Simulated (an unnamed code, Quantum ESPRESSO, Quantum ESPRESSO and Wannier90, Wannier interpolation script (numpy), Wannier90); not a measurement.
## 1 ML V on Ta(001), 1 substrate layers: anomalous Hall and Nernst conductivities from Wannier functions

How large a transverse current does the Berry curvature of 1 ML V on Ta(001), 1 substrate layers drive, and how does it follow the filling?

Program: Quantum ESPRESSO and Wannier90. Level of theory: PBE, plane waves, spinors with spin–orbit coupling; Wannier interpolation. Results are calculated unless marked as measured.

## (1) Starting point

The cell holds 2 atoms: 1 Ta and 1 V. Cell: a = 3.303 Å, b = 3.303 Å, c = 15.490 Å, α = 90.0°, β = 90.0°, γ = 90.0°. pseudomorphic film on a typed substrate lattice, hard-sphere layer spacings, unrelaxed, 14 A of vacuum. Vacuum lies along c.

 

## (2) SCF on spinors

Anomalous and spin Hall currents need spin–orbit coupling here, so the states are spinors from the start. The run fixes the density and the energy scale for the windows of the Wannier step. With the coupling on, the direction of the moments lowers the symmetry and decides which components may be finite.

Starting order: parallel moments, majority spin along (0.00, 0.00, 1.00).

scf.in reads:

```
&control
  calculation = 'scf', prefix = 'w', outdir = './tmp', pseudo_dir = './pseudo'
/
&system
  ibrav = 0, nat = 2, ntyp = 2
  ecutwfc = 71
  occupations = 'smearing', smearing = 'fd', degauss = 0.003675
  nbnd = 55
  noncolin = .true., lspinorb = .true.
  starting_magnetization(2) = 0.173, angle1(2) = 0.0000, angle2(2) = 0.0000
/
&electrons
  conv_thr = 1e-09, mixing_beta = 0.4, mixing_mode = 'plain', electron_maxstep = 100
/
CELL_PARAMETERS angstrom
 3.30256000 0.00000000 0.00000000
 0.00000000 3.30256000 0.00000000
 0.00000000 0.00000000 15.48987500
ATOMIC_SPECIES
 Ta 1.0 Ta.upf
 V 1.0 V.upf
ATOMIC_POSITIONS crystal
 Ta 0.00000000 0.00000000 0.45190800
 V 0.50000000 0.50000000 0.54809200
K_POINTS automatic
 6 6 1 0 0 0
```

The run is started by

```
$ OMP_NUM_THREADS=1 mpirun -n 4 pw.x -nk 4 -in scf.in > scf.out
```

The program printed:

```text
[excerpt: banner, timings and solver notes left out]
Program PWSCF v.7.5 starts
     bravais-lattice index     =            0
     lattice parameter (alat)  =       6.2409  a.u.
     unit-cell volume          =    1140.1079 (a.u.)^3
     number of atoms/cell      =            2
     number of atomic types    =            2
     number of electrons       =        26.00
     number of Kohn-Sham states=           55
     kinetic-energy cutoff     =      71.0000  Ry
     charge density cutoff     =     284.0000  Ry
     scf convergence threshold =      1.0E-09
     mixing beta               =       0.4000
     number of iterations used =            8  plain     mixing
     Exchange-correlation= PBE
                           (   1   4   3   4   0   0   0)
     Noncollinear calculation with spin-orbit
     celldm(1)=   6.240934  celldm(2)=   0.000000  celldm(3)=   0.000000
     celldm(4)=   0.000000  celldm(5)=   0.000000  celldm(6)=   0.000000
     crystal axes: (cart. coord. in units of alat)
               a(1) = (   1.000000   0.000000   0.000000 )
               a(2) = (   0.000000   1.000000   0.000000 )
               a(3) = (   0.000000   0.000000   4.690263 )
     reciprocal axes: (cart. coord. in units 2 pi/alat)
               b(1) = (  1.000000  0.000000  0.000000 )
               b(2) = (  0.000000  1.000000  0.000000 )
               b(3) = (  0.000000  0.000000  0.213208 )
     PseudoPot. # 1 for Ta read from file:
     ./pseudo/Ta.upf
     Pseudo is Norm-conserving + core correction, Zval = 13.0
     Generated using ONCVPSP code by D. R. Hamann
     PseudoPot. # 2 for V  read from file:
     ./pseudo/V.upf
     Pseudo is Norm-conserving + core correction, Zval = 13.0
     Generated using ONCVPSP code by D. R. Hamann
     atomic species   valence    mass     pseudopotential
     Ta               13.00     1.00000     Ta( 1.00)
     V                13.00     1.00000     V ( 1.00)
      8 Sym. Ops. (no inversion) found
   Cartesian axes
     site n.     atom                  positions (alat units)
         1        Ta     tau(   1) = (   0.0000000   0.0000000   2.1195674  )
         2        V      tau(   2) = (   0.5000000   0.5000000   2.5706956  )
     number of k points=    10  Fermi-Dirac smearing, width (Ry)=  0.0037
                       cart. coord. in units 2pi/alat
        k(    1) = (   0.0000000   0.0000000   0.0000000), wk =   0.0277778
        k(    2) = (   0.0000000   0.1666667   0.0000000), wk =   0.1111111
[... cut ...]
    -0.2504   0.3807   0.4640   1.0679   1.3959   1.4729   1.8237   2.2075
     2.3852   2.7104   2.7642   2.8525   2.9025   3.8656   4.6257   5.4134
     6.3536   6.4155   6.4783   6.5622   7.2055   7.4000   7.6069   7.6953
     8.1912   8.4328   8.9316   8.9957   9.5332   9.8803  10.4996
          k = 0.3333-0.5000 0.0000 ( 11484 PWs)   bands (ev):
   -67.6940 -67.5038 -64.2377 -62.1744 -40.4913 -40.4817 -38.4401 -38.2600
   -37.8153 -36.2632 -35.9850 -35.7783 -31.8882 -31.8381 -31.6669 -31.6453
    -1.6917  -1.4312  -1.3890  -1.2029  -1.0049  -0.7616  -0.6775  -0.2911
     0.2812   0.7188   0.9189   1.4196   1.6178   1.6985   1.9660   2.4796
     2.6383   2.7721   2.8602   2.9129   3.3616   4.0996   4.9672   5.2497
     5.8799   6.3593   6.4898   6.8048   8.0554   8.1578   8.2016   8.3842
     8.9761   9.0319   9.0819   9.2742   9.5524   9.6005   9.6671
          k =-0.5000-0.5000 0.0000 ( 11440 PWs)   bands (ev):
   -67.6922 -67.5020 -64.2366 -62.1733 -40.4980 -40.4896 -38.4471 -38.2590
   -37.8202 -36.2722 -35.9835 -35.7846 -31.9108 -31.8430 -31.6928 -31.6524
    -1.9378  -1.6813  -1.4990  -1.1067  -0.9034  -0.6054  -0.5148  -0.3288
     0.8075   0.9038   1.3517   1.6073   1.7729   1.9719   2.6572   2.9253
     3.0120   3.2778   3.3747   3.3964   3.7176   3.7510   4.4917   4.9320
     6.2531   6.5220   7.0771   7.2957   7.8982   8.5089   8.5945   8.7019
     8.7612   8.9952   9.2477   9.3395   9.9588   9.9619  10.1343
     the Fermi energy is     0.4701 ev
!    total energy              =    -277.79018294 Ry
     estimated scf accuracy    <          8.9E-10 Ry
     smearing contrib. (-TS)   =      -0.00145278 Ry
     internal energy E=F+TS    =    -277.78873016 Ry
     The total energy is F=E-TS. E is the sum of the following terms:
     one-electron contribution =    -786.79615983 Ry
     hartree contribution      =     389.06557891 Ry
     xc contribution           =     -52.20163164 Ry
     ewald contribution        =     172.14348239 Ry
     total magnetization       =    -0.00    -0.00     1.58 Bohr mag/cell
     absolute magnetization    =     3.11 Bohr mag/cell
     convergence has been achieved in  60 iterations
     XML data file, charge density, pseudopotentials, collected wavefunctions
     Called by init_run:
     Called by electrons:
     Called by c_bands:
     Called by *egterg:
     Called by h_psi:
                                        0.00s GPU  (     937 calls)
     General routines
     Parallel routines
=------------------------------------------------------------------------------=
   JOB DONE.
=------------------------------------------------------------------------------=
=------------------------------------------------------------------------------=
   JOB DONE.
=------------------------------------------------------------------------------=
```

Wall time 5.5 min (4 MPI ranks of Intel Xeon Platinum 8375C at 2.90GHz (Ice Lake), shared host).

Numbers from this step:

- Fermi energy: 0.4701 eV
- magnetization: 0, 0, 1.58 μB
- absolute magnetization: 3.11 μB

Spin moment in the sphere by atom:

```csv
atom,x (μB),y (μB),z (μB),size
Ta1,0.00,0.00,-0.37,0.37
V2,0.00,0.00,1.98,1.98
```

The run ends ferromagnetic, in the typed pattern.

## (3) States along a path

A path that lies mostly off the mesh serves as the test of the interpolation.

bands.in reads:

```
&control
  calculation = 'bands', prefix = 'w', outdir = './tmp', pseudo_dir = './pseudo', verbosity = 'low'
/
&system
  ibrav = 0, nat = 2, ntyp = 2
  ecutwfc = 71
  occupations = 'smearing', smearing = 'fd', degauss = 0.003675
  nbnd = 55
  noncolin = .true., lspinorb = .true.
  starting_magnetization(2) = 0.173, angle1(2) = 0.0000, angle2(2) = 0.0000
/
&electrons
  conv_thr = 1e-09, mixing_beta = 0.4, mixing_mode = 'plain', electron_maxstep = 100, diago_full_acc = .true.
/
CELL_PARAMETERS angstrom
 3.30256000 0.00000000 0.00000000
 0.00000000 3.30256000 0.00000000
 0.00000000 0.00000000 15.48987500
ATOMIC_SPECIES
 Ta 1.0 Ta.upf
 V 1.0 V.upf
ATOMIC_POSITIONS crystal
 Ta 0.00000000 0.00000000 0.45190800
 V 0.50000000 0.50000000 0.54809200
K_POINTS crystal_b
4
 0.00000000 0.00000000 0.00000000 10
 0.00000000 0.50000000 0.00000000 10
 0.50000000 0.50000000 0.00000000 10
 0.00000000 0.00000000 0.00000000 10
```

The run is started by

```
$ OMP_NUM_THREADS=1 mpirun -n 4 pw.x -nk 4 -in bands.in > bands.out
```

The program printed:

```text
[excerpt: banner, timings and solver notes left out]
[banner, memory and clock lines left out]
     bravais-lattice index     =            0
     lattice parameter (alat)  =       6.2409  a.u.
     unit-cell volume          =    1140.1079 (a.u.)^3
     number of atoms/cell      =            2
     number of atomic types    =            2
     number of electrons       =        26.00
     number of Kohn-Sham states=           55
     kinetic-energy cutoff     =      71.0000  Ry
     charge density cutoff     =     284.0000  Ry
     Exchange-correlation= PBE
[...]
-67.7071 -67.5171 -64.2441 -62.1817 -40.4379 -40.4344 -38.3884 -38.2642
   -37.7784 -36.2091 -35.9943 -35.7355 -31.7984 -31.6986 -31.6119 -31.4835
    -4.9866  -4.9278  -1.9532  -1.8888  -1.7867  -1.6254   0.0831   0.1880
     0.2376   0.3165   0.4516   1.0884   1.2716   1.5460   1.5577   1.7533
     1.9098   2.1483   2.6266   2.8983   3.2046   3.3285   3.5479   3.8137
     4.0018   4.5199   4.5777   4.5794   4.8379   4.9018   6.9288   6.9924
     7.8159   7.8800   9.8677  10.1364  10.4728  10.7858  10.9430
     XML data file, pseudopotentials, collected wavefunctions
                                        0.00s GPU  (     606 calls)
                                        0.00s GPU  (     606 calls)
```

Run time: 2.1 min. Hardware: 4 MPI ranks.

## (4) Non-self-consistent run

This interface needs every point of a uniform mesh, without symmetry, and many empty states for the outer window.

nscf.in reads:

```
&control
  calculation = 'nscf', prefix = 'w', outdir = './tmp', pseudo_dir = './pseudo', verbosity = 'low'
/
&system
  ibrav = 0, nat = 2, ntyp = 2
  ecutwfc = 71
  occupations = 'smearing', smearing = 'fd', degauss = 0.003675
  nbnd = 176
  noncolin = .true., lspinorb = .true.
  starting_magnetization(2) = 0.173, angle1(2) = 0.0000, angle2(2) = 0.0000
  nosym = .true., noinv = .true.
/
&electrons
  conv_thr = 1e-09, mixing_beta = 0.4, mixing_mode = 'plain', electron_maxstep = 100, diago_full_acc = .true.
/
CELL_PARAMETERS angstrom
 3.30256000 0.00000000 0.00000000
 0.00000000 3.30256000 0.00000000
 0.00000000 0.00000000 15.48987500
ATOMIC_SPECIES
 Ta 1.0 Ta.upf
 V 1.0 V.upf
ATOMIC_POSITIONS crystal
 Ta 0.00000000 0.00000000 0.45190800
 V 0.50000000 0.50000000 0.54809200
K_POINTS crystal
16
 0.0000000000 0.0000000000 0.0000000000 0.06250000
 0.0000000000 0.2500000000 0.0000000000 0.06250000
 0.0000000000 0.5000000000 0.0000000000 0.06250000
 ... (the rest of the uniform mesh)
```

The run is started by

```
$ OMP_NUM_THREADS=1 mpirun -n 4 pw.x -nk 4 -in nscf.in > nscf.out
```

The program printed:

```text
[excerpt: banner, timings and solver notes left out]
[banner, memory and clock lines left out]
     bravais-lattice index     =            0
     lattice parameter (alat)  =       6.2409  a.u.
     unit-cell volume          =    1140.1079 (a.u.)^3
     number of atoms/cell      =            2
     number of atomic types    =            2
     number of electrons       =        26.00
     number of Kohn-Sham states=          176
     kinetic-energy cutoff     =      71.0000  Ry
     charge density cutoff     =     284.0000  Ry
[...]
26.7886  26.9173  26.9409  26.9669  27.3295  27.4118  27.4535  27.4964
    27.7302  27.7808  28.5309  28.6224  28.8297  28.8415  28.8720  28.9255
    28.9943  29.1783  29.6176  29.6829  29.8722  29.9245  30.0156  30.1368
    30.3248  30.6314  30.7412  30.7624  31.3921  31.4137  31.5269  31.6286
    31.6818  31.7034  32.0419  32.1002  32.1156  32.1532  32.7027  32.7834
     the Fermi energy is     0.4993 ev
     (compare with:     0.4701 eV, computed in scf)
     XML data file, pseudopotentials, collected wavefunctions
                                        0.00s GPU  (     238 calls)
                                        0.00s GPU  (     238 calls)
```

Wall time 4.1 min (4 MPI ranks).

## (5) Overlaps, projections and spin matrices

Overlaps between neighbouring points give spreads and the position operator; the spin matrices serve the spin current.

pw2wan.in reads:

```
&inputpp
  outdir = './tmp', prefix = 'w', seedname = 'w'
  write_mmn = .true., write_amn = .true., write_spn = .true., spn_formatted = .true.
/
```

The run is started by

```
$ OMP_NUM_THREADS=1 mpirun -n 4 pw2wannier90.x -in pw2wan.in > pw2wannier90.out
```

The program printed:

```text
[excerpt: banner, timings and solver notes left out]
[banner, memory and clock lines left out]
     Reading nscf_save data
     ./tmp/w.save/
     IMPORTANT: XC functional enforced from input :
     Exchange-correlation= PBE
                           (   1   4   3   4   0   0   0)
     Any further DFT definition will be discarded
     Please, verify this is what you really want
     Reading collected, re-writing distributed wavefunctions
      Spin CASE ( non-collinear )
  Wannier mode is: standalone
  -----------------
  *** Reading nnkp
  -----------------
[...]
0.000000    0.000000    2.119577  1  1  1    1.000000
[... cut ...]
  *** Compute  A projections
  Number of local k points =       16
  AMN calculated
  ---------------
  *** Compute  M
  ---------------
  Number of local k points =       16
  MMN calculated
  ------------------
  *** Compute  Spin
  ------------------
  Number of local k points =       16
  SPIN calculated
  *** Orbital terms are not computed
  *** SHC terms are not computed
  ----------------
  *** Write bands
  ----------------
  *** Plot info is not printed
  *** Parity info is not printed
  ------------
  *** Stop pp
  ------------
     Internal routines:
     Internal routines:
```

Wall time 36 s (4 MPI ranks).

## (6) Wannier90

The subspace is chosen for smoothness across the zone with the frozen states kept; with no localisation steps the functions are the projections of the trial orbitals on that subspace.

w.win reads:

```
num_wann = 36
num_bands = 160
exclude_bands = 1-16
dis_win_max = 31.55
dis_froz_max = 3.47
dis_num_iter = 40
dis_conv_tol = 1e-7
dis_mix_ratio = 0.8
num_iter = 0
conv_tol = 1e-6
conv_window = 4
num_print_cycles = 50
guiding_centres = true
spinors = true
spn_formatted = true
write_u_matrices = true
begin projections
f=0.000000,0.000000,0.451908:s;p;d
f=0.500000,0.500000,0.548092:s;p;d
end projections
begin unit_cell_cart
ang
 3.30256000 0.00000000 0.00000000
 0.00000000 3.30256000 0.00000000
 0.00000000 0.00000000 15.48987500
end unit_cell_cart
begin atoms_frac
Ta 0.00000000 0.00000000 0.45190800
V 0.50000000 0.50000000 0.54809200
end atoms_frac
mp_grid = 4 4 1
begin kpoints
 0.0000000000 0.0000000000 0.0000000000
 0.0000000000 0.2500000000 0.0000000000
 0.0000000000 0.5000000000 0.0000000000
 ... (the rest of the uniform mesh)
end kpoints
```

The run is started by

```
$ OMP_NUM_THREADS=1 mpirun -n 4 wannier90.x w > wannier90.out
```

The program printed:

```text
[excerpt: banners, tables of k-points and intermediate centres left out]
                                    SYSTEM
                                    ------
                              Lattice Vectors (Ang)
                    a_1     3.302560   0.000000   0.000000
                    a_2     0.000000   3.302560   0.000000
                    a_3     0.000000   0.000000  15.489875
                   Unit Cell Volume:     168.94656  (Ang^3)
                        Reciprocal-Space Vectors (Ang^-1)
                    b_1     1.902520   0.000000   0.000000
                    b_2     0.000000   1.902520   0.000000
                    b_3     0.000000   0.000000   0.405632
 *----------------------------------------------------------------------------*
 |   Site       Fractional Coordinate          Cartesian Coordinate (Ang)     |
 +----------------------------------------------------------------------------+
 | ta   1   0.00000   0.00000   0.45191   |    0.00000   0.00000   7.00000    |
 | v    1   0.50000   0.50000   0.54809   |    1.65128   1.65128   8.48988    |
 *----------------------------------------------------------------------------*
                                ------------
                                K-POINT GRID
[... cut ...]
  WF centre and spread   18  ( -0.000000,  0.000000,  6.914627 )     1.26653125
  WF centre and spread   19  (  1.651280,  1.651280,  8.464860 )     2.42574490
  WF centre and spread   20  (  1.651280,  1.651280,  8.452277 )     2.47061405
  WF centre and spread   21  (  1.651280,  1.651280,  8.672614 )     2.77320562
  WF centre and spread   22  (  1.651280,  1.651280,  8.738939 )     2.88232299
  WF centre and spread   23  (  1.651280,  1.651280,  8.943331 )     2.24819570
  WF centre and spread   24  (  1.651280,  1.651280,  8.907640 )     2.33400663
  WF centre and spread   25  (  1.651280,  1.651280,  8.943331 )     2.24819570
  WF centre and spread   26  (  1.651280,  1.651280,  8.907640 )     2.33400663
  WF centre and spread   27  (  1.651280,  1.651280,  8.509106 )     0.86713961
  WF centre and spread   28  (  1.651280,  1.651280,  8.525999 )     1.04947993
  WF centre and spread   29  (  1.651280,  1.651280,  8.512426 )     0.77309183
  WF centre and spread   30  (  1.651280,  1.651280,  8.520247 )     0.91269326
  WF centre and spread   31  (  1.651280,  1.651280,  8.512426 )     0.77309183
  WF centre and spread   32  (  1.651280,  1.651280,  8.520247 )     0.91269326
  WF centre and spread   33  (  1.651280,  1.651280,  8.491832 )     0.75245301
  WF centre and spread   34  (  1.651280,  1.651280,  8.494541 )     0.85376456
  WF centre and spread   35  (  1.651280,  1.651280,  8.508280 )     0.74560207
  WF centre and spread   36  (  1.651280,  1.651280,  8.520855 )     0.85940496
  Sum of centres and spreads ( 29.723040, 29.723040,279.051662 )    64.90539895
         Spreads (Ang^2)       Omega I      =    37.623624846
        ================       Omega D      =     0.122644810
                               Omega OD     =    27.159129295
    Final Spread (Ang^2)       Omega Total  =    64.905398951
 Writing checkpoint file w.chk... done
 *---------------------------------------------------------------------------*
 |                               PLOTTING                                    |
 *---------------------------------------------------------------------------*
 *===========================================================================*
 *===========================================================================*
 All done: wannier90 exiting
```

Hardware: 4 MPI ranks.

Wannier90's subspace iteration was stopped at its cap, which is common practice; the check of the interpolation is the first test of the model.

This step gave:

```yaml
gauge_invariant_spread: 37.62 Å²
diagonal_spread: 0.1226 Å²
off_diagonal_spread: 27.16 Å²
total_spread: 64.91 Å²
```

(Part 1 of 3 ends here.)

[Logs and program files are shortened in this print: banners, set-up blocks, solver, clock and traceback lines can be left out without a mark of their own.]

[Logs are printed without paths, hosts, clocks, repeated set-up lines and the standing remarks that a program may print on its own settings, such as how far it seeks lower states.]

[Hosts, paths, dates, database ids (printed as entryN), source tags and the programs' standing remarks are cut or masked in the printed files.]

[Where a cell is said to come from a database of computed structures, the database is the Materials Project.]

[Lattice constants of own cells that a recipe calls measured were typed without a cited source.]
